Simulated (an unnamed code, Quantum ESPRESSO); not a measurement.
# Charging Na(100), 5 layers, part 2 of 6

Aim: potential against charge for Na(100), 5 layers facing a metal electrode, and the capacitance that follows.

Quantum ESPRESSO 7.5; plane-wave DFT, PBE, GBRV ultrasoft pseudopotentials; geometry by the unnamed code with PAW datasets.

So far. Step 2 (Relaxation with the unnamed code):  Held were the atoms numbered 1, 2 and 3; the forces quoted are those on the free ones.

## (3) SCF with pw.x: charge -0.0537 e

ESM with bc3 puts vacuum below and a metal electrode at the cell's upper end, z = c/2, which holds the counter charge and sets the zero of potential. tot_charge counts missing electrons, so a negative value adds electrons. The energies and forces that the log prints for charged cells are not used here.

Level of this step: plane-wave DFT, PBE, GBRV ultrasoft pseudopotentials (Quantum ESPRESSO 7.5).

q0.in reads:

```
&control
  prefix = 'q0'
  outdir = './out'
  pseudo_dir = './pseudo'
  calculation = 'scf'
  tprnfor = .true.
/
&system
  ibrav = 0
  nat = 5
  ntyp = 1
  ecutwfc = 40
  ecutrho = 200
  occupations = 'smearing'
  smearing = 'mv'
  degauss = 0.02
  assume_isolated = 'esm'
  esm_bc = 'bc3'
  tot_charge = -0.0537
/
&electrons
  conv_thr = 1e-08
  mixing_beta = 0.4
  electron_maxstep = 120
  mixing_mode = 'local-TF'
/
ATOMIC_SPECIES
  Na  22.9898  na_pbe_v1.5.uspp.F.UPF
CELL_PARAMETERS angstrom
  4.23000000000000 0.00000000000000 0.00000000000000
  0.00000000000000 4.23000000000000 0.00000000000000
  0.00000000000000 0.00000000000000 23.46000000000000
ATOMIC_POSITIONS crystal
  Na  0.000000000000 0.000000000000 -0.071425676430
  Na  0.500000000000 0.500000000000 0.018727776270
  Na  0.000000000000 0.000000000000 0.108881228970
  Na  0.500000000000 0.500000000000 0.195932329018
  Na  -0.000000000000 0.000000000000 0.284554406182
K_POINTS automatic
  6 6 1 0 0 0
```

Started as:

```bash
$ OMP_NUM_THREADS=1 mpirun -n 4 pw.x -nk 2 -in q0.in > q0.out
```

What it wrote:

```text
Program PWSCF v.7.5 starts
[citation notice left out]

     Parallel version (MPI & OpenMP), running on       4 processor cores
     Number of MPI processes:                 4
     Threads/MPI process:                     1

     MPI processes distributed on     1 nodes
[...]
Current dimensions of program PWSCF are:
     Max number of different atomic species (ntypx) = 10
     Max number of k-points (npk) =  40000
     Max angular momentum in pseudopotentials (lmaxx) =  4
     Message from routine setup:
     using ibrav=0 with symmetry is DISCOURAGED, use correct ibrav instead

     K-points division:     npool     =       2
     R & G space division:  proc/nbgrp/npool/nimage =       2
     Subspace diagonalization in iterative solution of the eigenvalue problem:
     a serial algorithm will be used

     Parallelization info
     --------------------
     sticks:   dense  smooth     PW     G-vecs:    dense   smooth      PW
     Min         502     402    120                67540    48334    7788
     Max         503     403    121                67559    48345    7805
     Sum        1005     805    241               135099    96679   15593

     Using Slab Decomposition

     bravais-lattice index     =            0
     lattice parameter (alat)  =       7.9935  a.u.
     unit-cell volume          =    2832.7311 (a.u.)^3
     number of atoms/cell      =            5
     number of atomic types    =            1
     number of electrons       =        45.05
     number of Kohn-Sham states=           27
     kinetic-energy cutoff     =      40.0000  Ry
     charge density cutoff     =     200.0000  Ry
     scf convergence threshold =      1.0E-08
     mixing beta               =       0.4000
     number of iterations used =            8  local-TF  mixing
     Exchange-correlation=  SLA  PW   PBX  PBC
                           (   1   4   3   4   0   0   0)

     Effective Screening Medium Method
     =================================
     Boundary Conditions: Vacuum-Slab-Metal
     total charge in unit cell        =  -0.0537
     grid points for fit at edges     =        4

     celldm(1)=   7.993542  celldm(2)=   0.000000  celldm(3)=   0.000000
     celldm(4)=   0.000000  celldm(5)=   0.000000  celldm(6)=   0.000000

     crystal axes: (cart. coord. in units of alat)
               a(1) = (   1.000000   0.000000   0.000000 )
               a(2) = (   0.000000   1.000000   0.000000 )
               a(3) = (   0.000000   0.000000   5.546099 )

     reciprocal axes: (cart. coord. in units 2 pi/alat)
               b(1) = (  1.000000  0.000000  0.000000 )
               b(2) = (  0.000000  1.000000  0.000000 )
               b(3) = (  0.000000  0.000000  0.180307 )

     PseudoPot. # 1 for Na read from file:
     ./pseudo/na_pbe_v1.5.uspp.F.UPF
     Pseudo is Ultrasoft, Zval =  9.0
     Generated by new atomic code, or converted to UPF format
     Using radial grid of  819 points,  5 beta functions with:
                l(1) =   0
                l(2) =   0
                l(3) =   1
                l(4) =   1
                l(5) =   2
     Q(r) pseudized with  8 coefficients,  rinner =    1.250   1.250   1.250
                                                       1.250   1.250

     atomic species   valence    mass     pseudopotential
     Na                9.00    22.98980     Na( 1.00)

      8 Sym. Ops. (no inversion) found

   Cartesian axes

     site n.     atom                  positions (alat units)
         1        Na     tau(   1) = (   0.0000000   0.0000000  -0.3961339  )
         2        Na     tau(   2) = (   0.5000000   0.5000000   0.1038661  )
         3        Na     tau(   3) = (   0.0000000   0.0000000   0.6038661  )
         4        Na     tau(   4) = (   0.5000000   0.5000000   1.0866602  )
         5        Na     tau(   5) = (   0.0000000   0.0000000   1.5781670  )

     number of k points=    10  Marzari-Vanderbilt smearing, width (Ry)=  0.0200
                       cart. coord. in units 2pi/alat
        k(    1) = (   0.0000000   0.0000000   0.0000000), wk =   0.0555556
        k(    2) = (   0.0000000   0.1666667   0.0000000), wk =   0.2222222
        k(    3) = (   0.0000000   0.3333333   0.0000000), wk =   0.2222222
        k(    4) = (   0.0000000  -0.5000000   0.0000000), wk =   0.1111111
        k(    5) = (   0.1666667   0.1666667   0.0000000), wk =   0.2222222
        k(    6) = (   0.1666667   0.3333333   0.0000000), wk =   0.4444444
        k(    7) = (   0.1666667  -0.5000000   0.0000000), wk =   0.2222222
        k(    8) = (   0.3333333   0.3333333   0.0000000), wk =   0.2222222
        k(    9) = (   0.3333333  -0.5000000   0.0000000), wk =   0.2222222
        k(   10) = (  -0.5000000  -0.5000000   0.0000000), wk =   0.0555556

     Dense  grid:   135099 G-vectors     FFT dimensions: (  36,  36, 200)

     Smooth grid:    96679 G-vectors     FFT dimensions: (  36,  36, 180)

     Initial potential from superposition of free atoms

     starting charge      44.9685, renormalised to      45.0537

     negative rho (up, down):  6.778E-04 0.000E+00
     Starting wfcs are   25 randomized atomic wfcs +    2 random wfcs

     Self-consistent Calculation

     iteration #  1     ecut=    40.00 Ry     beta= 0.40
     Davidson diagonalization with overlap
     c_bands:  1 eigenvalues not converged
     c_bands:  1 eigenvalues not converged
     ethr =  1.00E-02,  avg # of iterations = 19.0

     negative rho (up, down):  1.638E-03 0.000E+00

     total energy              =    -476.64319403 Ry
     estimated scf accuracy    <       0.85115790 Ry

     iteration #  2     ecut=    40.00 Ry     beta= 0.40
[...]
negative rho (up, down):  2.888E-03 0.000E+00

[...]
total energy              =    -476.60152652 Ry
     estimated scf accuracy    <       0.47189461 Ry

     iteration #  3     ecut=    40.00 Ry     beta= 0.40
[...]
negative rho (up, down):  1.318E-03 0.000E+00

[...]
total energy              =    -476.66916470 Ry
     estimated scf accuracy    <       0.01590261 Ry

     iteration #  4     ecut=    40.00 Ry     beta= 0.40
[...]
c_bands:  1 eigenvalues not converged
     c_bands:  3 eigenvalues not converged
[...]
total energy              =    -476.70611337 Ry
     estimated scf accuracy    <       0.00984866 Ry

     iteration #  7     ecut=    40.00 Ry     beta= 0.40
[...]
c_bands:  1 eigenvalues not converged
[...]
total energy              =    -476.70445813 Ry
     estimated scf accuracy    <       0.00767414 Ry

     iteration #  8     ecut=    40.00 Ry     beta= 0.40
[...]
c_bands:  1 eigenvalues not converged
[...]
total energy              =    -476.70313369 Ry
     estimated scf accuracy    <       0.00341811 Ry

     iteration #  9     ecut=    40.00 Ry     beta= 0.40
[...]
c_bands:  2 eigenvalues not converged
[...]
total energy              =    -476.70462253 Ry
     estimated scf accuracy    <       0.00180658 Ry

     iteration # 10     ecut=    40.00 Ry     beta= 0.40
[...]
c_bands:  1 eigenvalues not converged
     c_bands:  1 eigenvalues not converged
     c_bands:  1 eigenvalues not converged
[...]
total energy              =    -476.70499026 Ry
     estimated scf accuracy    <       0.00057026 Ry

     iteration # 11     ecut=    40.00 Ry     beta= 0.40
[...]
c_bands:  2 eigenvalues not converged
[...]
total energy              =    -476.70493407 Ry
     estimated scf accuracy    <       0.00227426 Ry

     iteration # 12     ecut=    40.00 Ry     beta= 0.40
[...]
c_bands:  1 eigenvalues not converged
[...]
total energy              =    -476.70660813 Ry
     estimated scf accuracy    <       0.00119159 Ry

     iteration # 13     ecut=    40.00 Ry     beta= 0.40
[...]
c_bands:  1 eigenvalues not converged
     c_bands:  1 eigenvalues not converged
     c_bands:  2 eigenvalues not converged
[...]
total energy              =    -476.70645759 Ry
     estimated scf accuracy    <       0.00010173 Ry

     iteration # 14     ecut=    40.00 Ry     beta= 0.40
[...]
c_bands:  1 eigenvalues not converged
[...]
total energy              =    -476.70674951 Ry
     estimated scf accuracy    <       0.00013528 Ry

[...]
iteration # 20     ecut=    40.00 Ry     beta= 0.40
[...]
total energy              =    -476.70574016 Ry
     estimated scf accuracy    <       0.00000690 Ry

     iteration # 21     ecut=    40.00 Ry     beta= 0.40
[...]
total energy              =    -476.70598208 Ry
     estimated scf accuracy    <       0.00000387 Ry

     iteration # 22     ecut=    40.00 Ry     beta= 0.40
[...]
negative rho (up, down):  9.812E-08 0.000E+00

[...]
total energy              =    -476.70595982 Ry
     estimated scf accuracy    <       0.00000017 Ry

     iteration # 23     ecut=    40.00 Ry     beta= 0.40
[...]
c_bands:  1 eigenvalues not converged
     c_bands:  1 eigenvalues not converged
[...]
total energy              =    -476.70591967 Ry
     estimated scf accuracy    <       0.00000017 Ry

     iteration # 24     ecut=    40.00 Ry     beta= 0.40
[...]
negative rho (up, down):  3.099E-08 0.000E+00

[...]
total energy              =    -476.70587837 Ry
     estimated scf accuracy    <       0.00000024 Ry

     iteration # 25     ecut=    40.00 Ry     beta= 0.40
[...]
total energy              =    -476.70578640 Ry
     estimated scf accuracy    <       0.00000006 Ry

     iteration # 26     ecut=    40.00 Ry     beta= 0.40
[...]
total energy              =    -476.70578644 Ry
     estimated scf accuracy    <       0.00000003 Ry

     iteration # 27     ecut=    40.00 Ry     beta= 0.40
[...]
End of self-consistent calculation

          k = 0.0000 0.0000 0.0000 ( 11997 PWs)   bands (ev):

   -54.5067 -54.4587 -54.1772 -54.1742 -54.1537 -26.4349 -26.4179 -26.4179
   -26.3878 -26.3704 -26.3704 -26.0996 -26.0987 -26.0987 -26.0972 -26.0948
   -26.0948 -26.0747 -26.0690 -26.0690  -4.1681  -3.4528  -2.3907  -1.2205
    -0.1810   0.7784   1.2679

          k = 0.0000 0.1667 0.0000 ( 12072 PWs)   bands (ev):

   -54.5067 -54.4587 -54.1772 -54.1741 -54.1537 -26.4349 -26.4190 -26.4177
   -26.3877 -26.3716 -26.3703 -26.1010 -26.1002 -26.0980 -26.0969 -26.0954
   -26.0946 -26.0739 -26.0697 -26.0696  -3.9282  -3.2153  -2.1565  -0.9912
     0.0435   0.9961   1.4423

          k = 0.0000 0.3333 0.0000 ( 12078 PWs)   bands (ev):

   -54.5067 -54.4587 -54.1771 -54.1741 -54.1537 -26.4347 -26.4214 -26.4175
   -26.3875 -26.3739 -26.3700 -26.1036 -26.1029 -26.0985 -26.0967 -26.0949
   -26.0941 -26.0728 -26.0710 -26.0708  -3.2148  -2.5088  -1.4600  -0.4511
    -0.3158   0.2571   0.7160

          k = 0.0000-0.5000 0.0000 ( 12084 PWs)   bands (ev):

   -54.5066 -54.4587 -54.1771 -54.1740 -54.1537 -26.4346 -26.4226 -26.4174
   -26.3875 -26.3751 -26.3699 -26.1054 -26.1034 -26.1000 -26.0961 -26.0944
   -26.0936 -26.0724 -26.0718 -26.0712  -2.0688  -2.0237  -1.4203  -1.2732
    -0.3739  -0.2403   0.6766

          k = 0.1667 0.1667 0.0000 ( 12093 PWs)   bands (ev):

   -54.5067 -54.4587 -54.1771 -54.1741 -54.1537 -26.4348 -26.4189 -26.4189
   -26.3876 -26.3715 -26.3714 -26.1007 -26.1003 -26.1001 -26.0965 -26.0959
   -26.0950 -26.0737 -26.0707 -26.0695  -3.6893  -2.9788  -1.9231  -0.7624
     0.2672   1.2191   1.5363

          k = 0.1667 0.3333 0.0000 ( 12109 PWs)   bands (ev):

   -54.5066 -54.4587 -54.1771 -54.1740 -54.1537 -26.4346 -26.4213 -26.4187
   -26.3874 -26.3738 -26.3712 -26.1029 -26.1025 -26.0999 -26.0975 -26.0957
   -26.0945 -26.0735 -26.0714 -26.0704  -2.9791  -2.2752  -1.2292  -0.2325
    -0.0906   0.4751   0.9360

[...]
the Fermi energy is    -1.1477 ev

!    total energy              =    -476.70576519 Ry
     estimated scf accuracy    <          6.5E-09 Ry
     smearing contrib. (-TS)   =      -0.00293686 Ry
     internal energy E=F+TS    =    -476.70282833 Ry

     The total energy is F=E-TS. E is the sum of the following terms:
     one-electron contribution =  -11740.90108435 Ry
     hartree contribution      =    5867.60662680 Ry
     xc contribution           =     -71.49397194 Ry
     ewald contribution        =    5468.08560117 Ry

     convergence has been achieved in  27 iterations

     Forces acting on atoms (cartesian axes, Ry/au):

     atom    1 type  1   force =     0.00000000    0.00000000    0.00017174
     atom    2 type  1   force =     0.00000000    0.00000000   -0.00032102
     atom    3 type  1   force =     0.00000000    0.00000000   -0.00115400
     atom    4 type  1   force =     0.00000000    0.00000000    0.00008464
     atom    5 type  1   force =     0.00000000    0.00000000    0.00018122

     Total force =     0.001226     Total SCF correction =     0.000322
     SCF correction compared to forces is large: reduce conv_thr to get better values

[...]
=------------------------------------------------------------------------------=
   JOB DONE.
=------------------------------------------------------------------------------=
[...]
```

Hardware: 4 MPI ranks of Arm Neoverse V2, shared host.

This step gave:

| Property | Result |
| --- | --- |
| Fermi energy | -1.148 eV |
| slope of the potential below | -0.007604 eV/Å |
| vacuum line at the lower end of the cell, over the Fermi level | 2.680 eV |
| slope of the potential above | -0.5257 eV/Å |
| vacuum line at the upper end of the cell, over the Fermi level | 1.153 eV |

Electrostatic potential energy of an electron; zero at the Fermi level. Table of potential energy, planar mean by z:

z (Å), potential energy, planar mean (eV) and a bar:
```
    -11.5        2.7 ####
    -11.0        2.7 ####
    -10.5        2.7 ####
    -10.0        2.7 ####
     -9.5        2.7 ####
     -9.0        2.7 ####
     -8.5        2.7 ####
     -8.0        2.7 ####
     -7.5        2.7 ####
     -7.0        2.6 ####
     -6.5        2.6 ####
     -6.0        2.6 ####
     -5.5        2.6 ####
     -5.0        2.6 ###
     -4.5        2.6 ###
     -4.0        2.5 ###
     -3.5        2.3 ###
     -3.0        1.8 ##
     -2.5        1.0 #
     -2.0       12.0 ####################
     -1.5       15.8 ###########################
     -1.0        1.6 ##
     -0.5        0.8 
      0.0        8.2 ##############
      0.5       17.2 ##############################
      1.0        4.2 ######
      1.5        0.8 
      2.0        4.4 #######
      2.5       17.3 ##############################
      3.0        7.9 #############
      3.5        0.7 
      4.0        2.9 ####
      4.5       16.9 #############################
      5.0        9.4 ################
      5.5        0.7 
      6.0        1.5 ##
      6.5       15.7 ###########################
      7.0       12.1 #####################
      7.5        1.0 #
      8.0        1.9 ##
      8.5        2.3 ###
      9.0        2.3 ###
      9.5        2.2 ###
     10.0        2.0 ##
     10.5        1.8 ##
     11.0        1.5 ##
     11.5        1.3 #
```

The run needed 27 iterations to bring the estimated error under 1e-08 Ry.

Inside the slab this potential holds the local part of the pseudopotentials, which can be repulsive at the nuclei; only its value in the vacuum has a meaning of its own.

Gauss's law asks for a slope of 180.95 q/A = -0.543 eV/Å in the gap; the run gives -0.526.

## (4) SCF with pw.x: charge -0.0268 e

The charge is stepped; where the run before has converged, its density is the start.

q1.in is the input of step 3 with these lines changed:

```diff
@@ -1,3 +1,3 @@
 &control
-  prefix = 'q0'
+  prefix = 'q1'
   outdir = './out'
@@ -18,3 +18,3 @@
   esm_bc = 'bc3'
-  tot_charge = -0.0537
+  tot_charge = -0.0268
 /
@@ -25,2 +25,3 @@
   mixing_mode = 'local-TF'
+  startingpot = 'file'
 /
```

Started as:

```bash
$ cp -r out/q0.save out/q1.save
$ OMP_NUM_THREADS=1 mpirun -n 4 pw.x -nk 2 -in q1.in > q1.out
```

What it wrote:

```text
[banner, memory and clock lines left out]
Program PWSCF v.7.5 starts
[...]
Message from routine setup:
[...]
number of electrons       =        45.03
     number of Kohn-Sham states=           27
     kinetic-energy cutoff     =      40.0000  Ry
     charge density cutoff     =     200.0000  Ry
[...]
number of k points=    10  Marzari-Vanderbilt smearing, width (Ry)=  0.0200
[...]
Dense  grid:   135099 G-vectors     FFT dimensions: (  36,  36, 200)
[...]
The initial density is read from file :
[...]
Starting wfcs are   25 randomized atomic wfcs +    2 random wfcs
[...]
negative rho (up, down):  4.039E-05 0.000E+00
[...]
estimated scf accuracy    <       0.35587375 Ry
[...]
negative rho (up, down):  7.195E-05 0.000E+00
[...]
estimated scf accuracy    <       0.11882043 Ry
[...]
estimated scf accuracy    <       0.00789224 Ry
[...]
estimated scf accuracy    <       0.00348086 Ry
[...]
estimated scf accuracy    <       0.00065848 Ry
[...]
estimated scf accuracy    <       0.00039339 Ry
[...]
estimated scf accuracy    <       0.00085525 Ry
[...]
estimated scf accuracy    <       0.00022965 Ry
[...]
estimated scf accuracy    <       0.00004469 Ry
[...]
estimated scf accuracy    <       0.00005059 Ry
[...]
negative rho (up, down):  3.007E-05 0.000E+00
[...]
estimated scf accuracy    <       0.00000470 Ry
[...]
negative rho (up, down):  5.555E-06 0.000E+00
[...]
estimated scf accuracy    <       0.00000127 Ry
[...]
negative rho (up, down):  1.437E-06 0.000E+00
[...]
estimated scf accuracy    <       0.00000073 Ry
[...]
negative rho (up, down):  4.701E-08 0.000E+00
[...]
estimated scf accuracy    <       0.00000020 Ry
[...]
negative rho (up, down):  2.319E-08 0.000E+00
[...]
estimated scf accuracy    <       0.00000009 Ry
[...]
negative rho (up, down):  1.042E-08 0.000E+00
[...]
estimated scf accuracy    <       0.00000004 Ry
[...]
negative rho (up, down):  3.397E-08 0.000E+00
[...]
the Fermi energy is    -1.8299 ev
!    total energy              =    -476.69884461 Ry
     estimated scf accuracy    <          3.3E-09 Ry
     smearing contrib. (-TS)   =      -0.00290587 Ry
     internal energy E=F+TS    =    -476.69593874 Ry
[...]
one-electron contribution =  -11738.62675582 Ry
     hartree contribution      =    5865.33400717 Ry
     xc contribution           =     -71.48879126 Ry
     ewald contribution        =    5468.08560117 Ry
     convergence has been achieved in  17 iterations
[...]
Total force =     0.001177     Total SCF correction =     0.000273
[...]
```

Numbers from this step:

* Fermi energy: -1.830 eV
* slope of the potential below: -0.003930 eV/Å
* vacuum line at the lower end of the cell, over the Fermi level: 2.644 eV
* slope of the potential above: -0.2616 eV/Å
* vacuum line at the upper end of the cell, over the Fermi level: 1.833 eV

The electrode's potential over the Fermi level goes from 1.153 to 1.833 eV, the far face's from 2.680 to 2.644 eV.

[end of part 2 of 6]

[Logs are printed without paths, hosts, clocks, repeated set-up lines and the standing remarks that a program may print on its own settings, such as how far it seeks lower states.]

[Hosts, paths, dates, database ids (printed as entryN), source tags and the programs' standing remarks are cut or masked in the printed files.]

[Maps of the electrostatic potential energy from the unnamed code leave out the sawtooth potential of an applied field or a dipole correction, so their vacuum need not be flat; planar profiles and work functions include it.]
